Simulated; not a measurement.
# W2N monolayer: following an unstable mode

Wanted: the energy along a soft mode of W2N monolayer and the structure at the end.

Calculated with an electronic-structure code; DFT PBEsol, scalar-relativistic, plane waves, PAW; PAW set soft_1.

**1. The starting structure**

The cell holds 3 atoms: 1 N and 2 W. Cell: a = 2.757 Å, b = 2.757 Å, c = 28.600 Å, α = 90.0°, β = 90.0°, γ = 120.0°. It derives from W2N. Vacuum lies along c.

**2. Response at finite wavevector**

The cell comes from relaxations at this level that are not shown. Stability and thermal properties need the whole zone. Linear response on a 6×6×1 q mesh gives force constants as far as a supercell of that size would.

input.yaml

```yaml
crystal:
  lattice:
    - [2.7570046102, 0.0, 0.0]
    - [-1.3785023051, 2.3876360308, 0.0]
    - [0.0, 0.0, 28.6]
  atoms:
    - { symbol: "N", position: [0.0, 0.0, 0.3496503497] }
    - { symbol: W, position: [0.3333333333, 0.6666666667, 0.3999307617] }
    - { symbol: W, position: [0.6666666667, 0.3333333333, 0.2993699377] }
  periodic: [true, true, false]
kpoints:
  mp_grid: { grid: [18, 18, 1] }
hamiltonian:
  xc: pbesol
  pseudopotentials: { kind: paw, paw: { folder: soft_1 }, xc_functional: pbe }
scf:
  occupations: { method: methfessel_paxton, width: 0.2 }
output:
  eigenvalues: true
phonons:
  method: dfpt
  qmesh: [6, 6, 1]
  temperatures: { t_max: 1000, t_step: 50 }
  qpath:
    path:
      - [0.0, 0.0, 0.0]
      - [0.5, 0.0, 0.0]
      - [0.33333333, 0.33333333, 0.0]
      - [0.0, 0.0, 0.0]
    npoints: 10
```

Launch:

```console
$ dft run input.yaml --threads 4 --pin off --max-ram 16384MiB --backend cpu --events-out ev --progress --plain --runs-dir out
```

Numbers of over 12 decimals in the logs are rounded to 6 here.

What it wrote:

```text
Warning: crystal.symmetry: narrowed to the stabiliser of the run's FFT grids — unitary ops 12 → 6. A phonons.method: dfpt run fills in the rows of the dynamical matrix that it does not solve by its symmetry operations, which is exact only for operations that map its FFT grids onto themselves: filled in by any other, the frequencies could depend on the order in which like atoms are typed, or, by more than the grids' own error, on where the crystal sits among the grids' points. Excluded: 6 operations. The run can therefore solve more perturbations, solve them on more k-points, or both, and cost more. [rest of the remark cut]
Engine: dft, aarch64-unknown-linux-gnu
Pseudopotentials: kind: paw
Pseudopotential: N, paw, valence charge 5, recommended cutoff 420 eV (normal), soft_1/N.paw
Pseudopotential: W, paw, valence charge 14, recommended cutoff 420 eV (normal), soft_1/W.paw
Functional definition: PBEsol
  exchange = pbesol_x
  correlation = pbesol_c
Crystal: 3 atoms, lattice volume = 188.266 Å³
Basis set: ecut = 420 eV, 3677 PW (Γ), exchange–correlation on 40×40×384 points (8 copies of the dense FFT grid, shifted against one another)
Bands: 21, of which v1, the nominal top of the filled ones, is band 17 counted from 1 (16 counted from 0)
Symmetry: 12 space group operations
k-points: 37 of 324 (irreducible under 6 space group operations, time reversal used)
Non-local potential: N, projectors of the file, l = 0: 2, l = 1: 2, l = 2: 1
Non-local potential: W, projectors of the file, l = 0: 3, l = 1: 2, l = 2: 2, l = 3: 1
PAW form: soft (Blöchl's): semilocal exchange-correlation on the pseudo side does not see the compensation charge
PAW frozen core: N, regenerated for the run's functional, and the local potential with it (the file was generated under x = pbe(κ = 0.804, μ = 0.219515), c = pbe(β = 0.066725))
PAW frozen core: W, regenerated for the run's functional, and the local potential with it (the file was generated under x = pbe(κ = 0.804, μ = 0.219515), c = pbe(β = 0.066725))
PAW one-centre angular grid: N, 110 points (default); XC on 64 Gauss nodes
PAW one-centre angular grid: W, 590 points (default); XC on 64 Gauss nodes
Initial density: superposition of atomic densities (neutral atoms: chi_scale 0, normalization atom)
Initial wavefunctions: pseudopotential atomic-orbital guess
Functional: x = pbesol(κ = 0.804, μ = 0.123457), c = pbesol(β = 0.046)
SCF iter   1: F=—  HF=-20892.707812 eV  |F-HF|=—  |Δ(HF+E_count)|=         —  Δρ=5.31e-2  dr2=7.21e0  ethr=3.10e-3  ⟨swp⟩=11.9  Hψ=6554  notcnv=0
preconditioner: auto → LDOS  [metal: Δε(μ)=0.074 eV  Ē_g=8.419 eV  σ=0.200 eV  W_gap=0.30  n_scr=18 (ndim 8)  ℏωp=11.2 eV  f_vac=0.731  D(μ)=1.93/eV (n_scr^D=12)  β→1.0]
SCF iter   2: F=—  HF=-20891.187357 eV  |F-HF|=—  |Δ(HF+E_count)|=    1.52e0  S|Δr|=    0.00e0  Δρ=2.54e-2  dr2=9.15e-1  ethr=3.10e-3  ⟨swp⟩=4.2  Hψ=2622  notcnv=0  defer=9
SCF iter   3: F=—  HF=-20890.920107 eV  |F-HF|=—  |Δ(HF+E_count)|=   2.67e-1  S|Δr|=    0.00e0  Δρ=4.35e-3  dr2=3.77e-2  ethr=2.77e-3  ⟨swp⟩=3.2  Hψ=2023  notcnv=0
SCF iter   4: F=—  HF=-20890.921141 eV  |F-HF|=—  |Δ(HF+E_count)|=   1.03e-3  S|Δr|=    0.00e0  Δρ=1.66e-3  dr2=9.21e-3  ethr=1.14e-4  ⟨swp⟩=3.3  Hψ=1689  notcnv=0
SCF iter   5: F=—  HF=-20890.919134 eV  |F-HF|=—  |Δ(HF+E_count)|=   2.01e-3  S|Δr|=    0.00e0  Δρ=4.81e-4  dr2=2.91e-4  ethr=2.79e-5  ⟨swp⟩=4.0  Hψ=1841  notcnv=0
SCF iter   6: F=—  HF=-20890.919285 eV  |F-HF|=—  |Δ(HF+E_count)|=   1.52e-4  S|Δr|=    0.00e0  Δρ=1.66e-4  dr2=8.32e-5  ethr=8.80e-7  ⟨swp⟩=3.8  Hψ=1908  notcnv=0
SCF iter   7: F=—  HF=-20890.919275 eV  |F-HF|=—  |Δ(HF+E_count)|=   1.07e-5  S|Δr|=    0.00e0  Δρ=4.54e-5  dr2=5.30e-6  ethr=2.52e-7  ⟨swp⟩=4.1  Hψ=1731  notcnv=0
SCF iter   8: F=—  HF=-20890.919275 eV  |F-HF|=—  |Δ(HF+E_count)|=   7.34e-7  S|Δr|=    0.00e0  Δρ=1.45e-5  dr2=4.16e-7  ethr=1.61e-8  ⟨swp⟩=3.5  Hψ=1817  notcnv=0
SCF iter   9: F=—  HF=-20890.919399 eV  |F-HF|=—  |Δ(HF+E_count)|=   1.23e-4  S|Δr|=    0.00e0  Δρ=3.39e-6  dr2=3.05e-8  ethr=1.26e-9  ⟨swp⟩=4.2  Hψ=1778  notcnv=0
SCF iter  10: F=—  HF=-20890.919399 eV  |F-HF|=—  |Δ(HF+E_count)|=   2.86e-8  S|Δr|=    0.00e0  Δρ=5.39e-7  dr2=3.57e-10  ethr=9.24e-11  ⟨swp⟩=3.5  Hψ=1747  notcnv=0
SCF iter  11: F=—  HF=-20890.919399 eV  |F-HF|=—  |Δ(HF+E_count)|=   4.61e-9  S|Δr|=    0.00e0  Δρ=1.22e-7  dr2=2.67e-11  ethr=1.08e-12  ⟨swp⟩=4.6  Hψ=2057  notcnv=0
SCF iter  12: F=-20890.919399 eV  HF=-20890.919399 eV  |F-HF|=7.28e-12  |Δ(HF+E_count)|=  3.86e-10  S|Δr|=    0.00e0  Δρ=2.53e-8  dr2=8.05e-13  ethr=1.00e-12  ⟨swp⟩=15.6  Hψ=6781  notcnv=0
SCF 1 converged in 12 iterations: F = -20890.919399 eV  dr2 = 8.05e-13
  greatest PAW one-centre occupation: 0.999 electrons in one spin orbital (limit 2), on the W atom at site 2 (counted from 0), in its partial waves of l = 0
phonons: the bands overlap, so this run is a metal and interpolates without the dipole-dipole term. If the crystal is really an insulator or semiconductor, its LO-TO splitting is missing
NSCF: frozen V_eff on 37 k-points
WARN: eigensolver did not converge (k=7): 1 band(s) unlocked after 2 eigensolves, warm-restarted (20 sweeps on the last) at ethr=1.42e-12 eV (storage-precision floor; scheduled 1.00e-12 eV) (lowest unlocked band 20, counted from 0; max residual 1.94e-5 eV among the unlocked bands, 1.94e-5 eV over every band; other slots of this pass that fall short are told together in one closing line; warning suppressed until the next SCF loop or pass starts)
WARN: eigensolver did not converge in 2 slots of this pass, the one above among them; of largest residual over every band (k=8): 1 band(s) unlocked (lowest unlocked band 20, counted from 0; max residual 2.00e-4 eV among the unlocked bands, 2.00e-4 eV over every band); of lowest unlocked band (k=7): band 20
NSCF: frozen V_eff on 91 k-points
DFPT response loops at q = (0, 0, 0) (fractional): preconditioner auto → none (partly filled bands, converged f_vac=0.734); β = 0.50; Broyden in place of MSR1
NSCF: frozen V_eff on 342 k-points
DFPT response loops at q = (0, 0.166667, 0) (fractional): mixed as the last ones told, above
NSCF: frozen V_eff on 342 k-points
DFPT response loops at q = (0, 0.333333, 0) (fractional): mixed as the last ones told, above
NSCF: frozen V_eff on 182 k-points
DFPT response loops at q = (0, -0.5, 0) (fractional): mixed as the last ones told, above
NSCF: frozen V_eff on 648 k-points
DFPT response loops at q = (0.166667, 0.166667, 0) (fractional): mixed as the last ones told, above
NSCF: frozen V_eff on 648 k-points
DFPT response loops at q = (0.166667, 0.333333, 0) (fractional): mixed as the last ones told, above
NSCF: frozen V_eff on 342 k-points
DFPT response loops at q = (0.333333, 0.333333, 0) (fractional): mixed as the last ones told, above
SCF converged after 12 iterations
Stability not checked: this state was not tested for a lower state beside it, because cold or Methfessel-Paxton smearing, or corrected tetrahedra, fill the levels in a way that the test cannot read (fill_not_monotonic; see scf.lower_state_search)
Free energy (F): -20890.919399 eV
Harris-Foulkes:  -20890.919399 eV  (|F-HF|=7.28e-12)
Internal energy: -20890.919951 eV  (E = F + TS)
E sigma→0 (E₀):  -20890.919537 eV
Entropy (-TS):   0.000552 eV (0.184 meV/atom)
Fermi energy:    -5.413465 eV
--- Per-component energies (eV) ---
  E_band       = -1037.238804
  E_kinetic    = 972.441156
  E_local      = -84078.638441  (includes V_loc(G=0)·N_el)
  E_nonlocal   = -9.695497
  E_hartree    = 41481.069386
  E_xc         = -588.598507
  E_vxc        = -534.470787  (∫ρ·V_xc dr)
  E_paw        = -17025.733867  (= ΣΔE_a)
  E_vpaw       = -349.015099  (= ΣTr[D̂ρ^β])
  E_aug_tail   = 0.001131  (compensation charges beyond the density's cutoff)
  E_ewald      = 38357.762874
  E_core_change = 0.471814  (= ΣΔE_core)
  E_smearing   = 0.000552  (= −TS)
  E_closure    = 0.000000  (closes the sum)
  Σ components = -20890.919399   (vs F -20890.919399, Δ=0.00e0)
--- Band table (eV; the first three rows and the last of 37) ---
  k-point 0: bands = [... 13 lower, -6.8711, -6.7045, -6.5397, -6.4857, -6.4857, -4.7039, -4.7039, -3.7187]
  k-point 1: bands = [... 13 lower, -7.1050, -6.7759, -6.7251, -6.3614, -6.1479, -4.8633, -4.7425, -3.6314]
  k-point 2: bands = [... 13 lower, -7.7108, -6.9312, -6.5973, -5.9933, -5.9334, -5.1045, -4.7537, -3.4735]
  k-point 36: bands = [... 13 lower, -7.0584, -7.0584, -6.7900, -4.7186, -4.7186, -3.0445, -3.0445, -2.2050]
--- Phonons (Γ-DFPT): 6 representative perturbations + reference (Σ response iterations 26) ---
  ASR residual: 4.861e-5 → 0.000e0 eV/Å²; symmetrization residual: 2.238e-6 eV/Å²
  The last average, over the group as it would stand without the narrowing to the FFT grids, took up to 5.459e-7 eV/Å² of the zone centre's force constants
  ASR residual per site (eV/Å²): 4.86e-5 6.62e-6 7.20e-6
  Γ frequencies (cm⁻¹): 0.00 0.00 0.00 93.08 93.08 148.18 332.00 332.00 608.79
--- Phonons (arbitrary-q DFPT): 7 irreducible q on the 6×6×1 mesh ---
  q = [0.0000, 0.0000, 0.0000] (star 1, of the zone-centre solve; hermiticity 2.43e-7, symmetrization 1.34e-13, taken by the last average 2.97e-8): 0.00 0.00 0.00 93.08 93.08 148.18 332.00 332.00 608.79
  q = [0.0000, 0.1667, 0.0000] (star 6, 9 solved perturbations on 171 of 324 k-point pairs; hermiticity 5.81e-7, symmetrization 2.32e-10, taken by the last average 3.47e-8): 42.45 68.06 81.08 89.32 118.95 146.84 306.99 351.31 591.43
  q = [0.0000, 0.3333, 0.0000] (star 6, 9 solved perturbations on 171 of 324 k-point pairs; hermiticity 2.17e-7, symmetrization 1.35e-10, taken by the last average 3.41e-8): 47.39 105.43 117.79 121.64 166.12 182.93 353.40 486.41 570.02
  q = [0.0000, -0.5000, 0.0000] (star 3, 9 solved perturbations on 91 of 324 k-point pairs; hermiticity 8.14e-6, symmetrization 2.22e-6, taken by the last average 7.78e-8): -81.17 135.59 142.90 163.80 184.59 206.81 392.59 503.67 584.99
  q = [0.1667, 0.1667, 0.0000] (star 6, 6 solved perturbations in 1485 linear systems a pass and spin channel, the states on 324 of 324 k-point pairs; hermiticity 3.08e-7, symmetrization 1.62e-10, taken by the last average 8.21e-8): 76.32 78.01 89.90 117.49 155.12 172.13 346.89 437.72 592.27
  q = [0.1667, 0.3333, 0.0000] (star 12, 9 solved perturbations on 324 of 324 k-point pairs: no pair is spared here; hermiticity 1.53e-7, symmetrization 0.00e0, taken by the last average 2.90e-8): -58.31 119.98 140.92 147.87 176.11 196.75 402.05 502.46 564.08
  q = [0.3333, 0.3333, 0.0000] (star 2, 6 solved perturbations in 705 linear systems a pass and spin channel, the states on 171 of 324 k-point pairs; hermiticity 1.47e-7, symmetrization 5.44e-8, taken by the last average 3.41e-8): 84.66 84.66 164.50 167.11 167.11 193.73 490.15 490.15 556.85
  sum rule: each row above includes the acoustic sum rule's correction from the zone centre's row sums; it moved no ω² by more than (0.97 cm⁻¹)²
  mesh force constants: q→R imaginary residual 4.19e-18; ASR residual 4.861e-5 → 0.000e0 eV/Å²; symmetrization residual 1.421e-14 eV/Å²
  interpolated dispersion: 31 rows × 9 modes
  density of states and harmonic sums: on the 30×30×1 q-mesh, interpolated from the force constants of a 6×6×1 supercell (no non-analytic term)
  largest difference from the sums on the solved wave vectors: F 1.12e-2 eV, S 1.12e-5 and C_V 1.28e-6 eV/K
  zero-point energy: 0.131389 eV/cell   skipped modes (ω ≤ 0): 47, of them read as no rigid motion or as one in doubt: 44 (4.967e-1 modes/cell left out, lowest -81.17 cm⁻¹)   left out of the sums: 5.56e-2 of the cell's modes: C_V's classical limit lies that fraction below 3 k_B per atom; for a crystal, a wire or a layer, F and S can be off by more, and a phonons.interpolated_qmesh denser along its periods is the remedy for the sampling
```

Wall time 18 min (4 threads of Arm Neoverse V1, shared host); peak memory 2.7 GiB; 69 min of CPU time.

In the SCF lines HF is the Harris–Foulkes energy and dr2 the Hartree energy of the density residual, in eV; the loop may stop once dr2 is under the threshold and the program's other checks hold. Hψ counts applications of the Hamiltonian.

Numbers from this step:

| Property | Result |
| --- | --- |
| gap on the k-mesh | 0 eV |
| sum-rule residual before enforcement | 4.86e-5 eV/Å² |
| lowest frequency on the path | -81.17 cm⁻¹ |
| point group | -3m |
| highest frequency on the path or at a solved wavevector | 608.8 cm⁻¹ |
| area per atom | 2.194 Å² |
| highest optical mode at the zone centre (no LO-TO term) | 608.8 cm⁻¹ |
| lowest optical zone-centre mode | 93.08 cm⁻¹ |
| lowest mode on the q mesh (acoustic modes at Γ apart) | -81.17 cm⁻¹ |

Frequencies (cm⁻¹) solved at each irreducible wavevector; negative means imaginary. Frequencies by wavevector, by row:

```
q in reciprocal lattice units  star  mode 1  mode 2  mode 3  mode 4  mode 5  mode 6  mode 7  mode 8  mode 9
                        0 0 0     1       0       0       0    93.1    93.1   148.2     332     332   608.8
                   0 0.1667 0     6    42.5    68.1    81.1    89.3     119   146.8     307   351.3   591.4
                   0 0.3333 0     6    47.4   105.4   117.8   121.6   166.1   182.9   353.4   486.4     570
                     0 -0.5 0     3   -81.2   135.6   142.9   163.8   184.6   206.8   392.6   503.7     585
              0.1667 0.1667 0     6    76.3      78    89.9   117.5   155.1   172.1   346.9   437.7   592.3
              0.1667 0.3333 0    12   -58.3     120   140.9   147.9   176.1   196.8   402.1   502.5   564.1
              0.3333 0.3333 0     2    84.7    84.7   164.5   167.1   167.1   193.7   490.1   490.1   556.9
```

Interpolated from a 6×6×1 q mesh. The phonon branches at the labelled points (cm⁻¹):

```
  point  branch 1  branch 2  branch 3  branch 4  branch 5  branch 6  branch 7  branch 8  branch 9
      Γ         0         0         0        93        93       148       332       332       609
halfway        76        84        98        99       144       156       323       420       584
      M       -81       136       143       164       185       207       393       504       585
halfway       -61       137       149       151       176       198       414       503       567
      K        85        85       164       167       167       194       490       490       557
halfway        76        78        90       118       155       172       347       438       592
      Γ         0         0         0        93        93       148       332       332       609
```

The phonon branches as a text plot (rows in cm⁻¹):

```
    594 |***********      ******                  ***************
    566 |           ******      ******************
    537 |
    508 |             *******************  ****
    479 |                               ***    *****
    451 |           **               ***   **       **
    422 |         **               **        **
    393 |                 *********            ***    ***
    364 |       **    ****                        **     **
    336 |*******  ****                              *****  ******
    307 |   ******                                       ****
    278 |
    249 |
    221 |                   **
    192 |             ******************************
    163 | ****    ******  *******************************  *****
    134 |*    ******  ***************        *******  *****     *
    106 |***************             ****  **********************
     77 |   **********                  ***       ***********
     48 |   ******                    **   **            ****
     19 | ****        **                          **       *****
     -9 |***                         *                       ****
    -38 |                           *        *****
    -67 |               ************
         Γ                   M           K                      Γ
```

Symmetry leaves 7 wavevectors to solve. The lowest mode among them, the acoustic zeros apart, lies at q = (0, -0.5, 0) and is imaginary, 81.2i cm⁻¹, so the energy falls along it.

**3. The mode frozen in, largest atomic shift 0 Å**

The mode followed lies at q = (0, -0.5, 0) with frequency 81.2i cm⁻¹, the softest among the wavevectors solved. At small amplitude the distorted cell has space group no. 11 by a symmetry search on the positions. The undistorted cell that holds it gives the zero of energy on the same k mesh.

System of this step: W2N monolayer. The cell holds 6 atoms: 2 N and 4 W. Cell: a = 2.757 Å, b = 4.775 Å, c = 28.600 Å, α = 90.0°, β = 90.0°, γ = 90.0°. It derives from W2N. Vacuum lies along c.

input.yaml, the sections that differ from step 2:

```yaml
crystal:
  lattice:
    - [2.7570046102, 0.0, 0.0]
    - [0.0, 4.7752720615, 0.0]
    - [0.0, 0.0, 28.6]
  atoms:
    - { symbol: "N", position: [1.0, 0.0, 0.3496503497] }
    - { symbol: "N", position: [0.5, 0.5, 0.3496503497] }
    - { symbol: W, position: [0.0, 0.3333333333, 0.3999307617] }
    - { symbol: W, position: [0.5, 0.8333333333, 0.3999307617] }
    - { symbol: W, position: [0.5, 0.1666666667, 0.2993699377] }
    - { symbol: W, position: [1.0, 0.6666666667, 0.2993699377] }
  periodic: [true, true, false]
kpoints:
  mp_grid: { grid: [12, 8, 1] }
output:
  forces: true
  stress: true
  eigenvalues: true
# hamiltonian, scf: as in step 2
# phonons: removed
```

What it wrote:

```text
[...]
Crystal: 6 atoms, lattice volume = 376.532 Å³
Basis set: ecut = 420 eV, 7353 PW (Γ), exchange–correlation on 40×64×384 points (8 copies of the dense FFT grid, shifted against one another)
Bands: 40, of which v1, the nominal top of the filled ones, is band 33 counted from 1 (32 counted from 0)
Symmetry: 8 space group operations
[...]
k-points: 35 of 96
[...]
k-point 0: bands = [... 29 lower, -6.5282, -6.4729, -6.4707, -6.2761, -5.2559, -4.6916, -4.6901, -4.4399, ... 3 higher]
  k-point 1: bands = [... 29 lower, -6.7255, -6.3158, -6.3051, -6.1034, -5.6323, -4.8822, -4.7365, -4.3972, ... 3 higher]
  k-point 2: bands = [... 29 lower, -6.5625, -6.4682, -6.3756, -5.8713, -5.8518, -5.1303, -4.7216, -4.5201, ... 3 higher]
  k-point 34: bands = [... 29 lower, -6.2747, -5.2548, -5.2548, -4.4397, -4.4397, -3.8649, -3.8649, -2.7832, ... 3 higher]
[key lines of the parts left out:]
SCF converged after 9 iterations
Free energy (F): -41781.833169 eV
Fermi energy:    -5.412749 eV
P = ½ c Tr σ = 0.0707 N/m
```

Run time: 12 s. Hardware: 4 threads; peak memory 0.92 GiB.

This step gave:

| Quantity | Value |
| --- | --- |
| energy from the undistorted cell | 0 meV/atom |

**4. The mode frozen in, largest atomic shift 0.08 Å**

The atoms are moved along the unstable eigenvector, the largest shift by 0.08 Å, with the cell fixed.

The program solves this slab on a cell height of its own, 29.7 Å, in place of the one typed.

input.yaml, the sections that differ from step 3:

```yaml
crystal:
  lattice:
    - [2.7570046102, 0.0, 0.0]
    - [0.0, 4.7752720615, 0.0]
    - [0.0, 0.0, 28.6]
  atoms:
    - { symbol: "N", position: [1.0, 0.0167277492, 0.3494969136] }
    - { symbol: "N", position: [0.5, 0.4832722508, 0.3498037858] }
    - { symbol: W, position: [0.0, 0.3324367849, 0.4016262607] }
    - { symbol: W, position: [0.5, 0.8342298818, 0.3982352628] }
    - { symbol: W, position: [0.5, 0.1675632151, 0.2976744387] }
    - { symbol: W, position: [1.0, 0.6657701182, 0.3010654366] }
  periodic: [true, true, false]
# kpoints, hamiltonian, scf, output: as in step 3
```

What it wrote:

```text
[...]
k-point 0: bands = [... 29 lower, -6.6141, -6.4673, -6.4506, -6.1927, -5.3004, -4.8000, -4.6728, -4.2408, ... 3 higher]
  k-point 1: bands = [... 29 lower, -6.7325, -6.3380, -6.2954, -6.1015, -5.6531, -4.9272, -4.7230, -4.2512, ... 3 higher]
  k-point 2: bands = [... 29 lower, -6.5690, -6.4606, -6.3652, -5.9262, -5.8376, -5.1335, -4.7167, -4.3976, ... 3 higher]
  k-point 34: bands = [... 29 lower, -6.2586, -5.3061, -5.3061, -4.4574, -4.4574, -3.7892, -3.7892, -2.7697, ... 3 higher]
[key lines of the parts left out:]
SCF converged after 10 iterations
Free energy (F): -41781.847426 eV
Fermi energy:    -5.442329 eV
P = ½ c Tr σ = 0.0521 N/m
```

Wall time 13 s (4 threads); peak memory 0.93 GiB.

This step gave:

| Property | Result |
| --- | --- |
| energy from the undistorted cell | -2.477 meV/atom |

The energy, extrapolated to zero smearing, is -2.48 meV/atom against the undistorted cell.

(Continued in part 2 of 3.)

[Logs are printed without paths, hosts, clocks, repeated set-up lines and the standing remarks that a program may print on its own settings, such as how far it seeks lower states.]

[Hosts, paths, dates, database ids (printed as entryN), source tags and the programs' standing remarks are cut or masked in the printed files.]
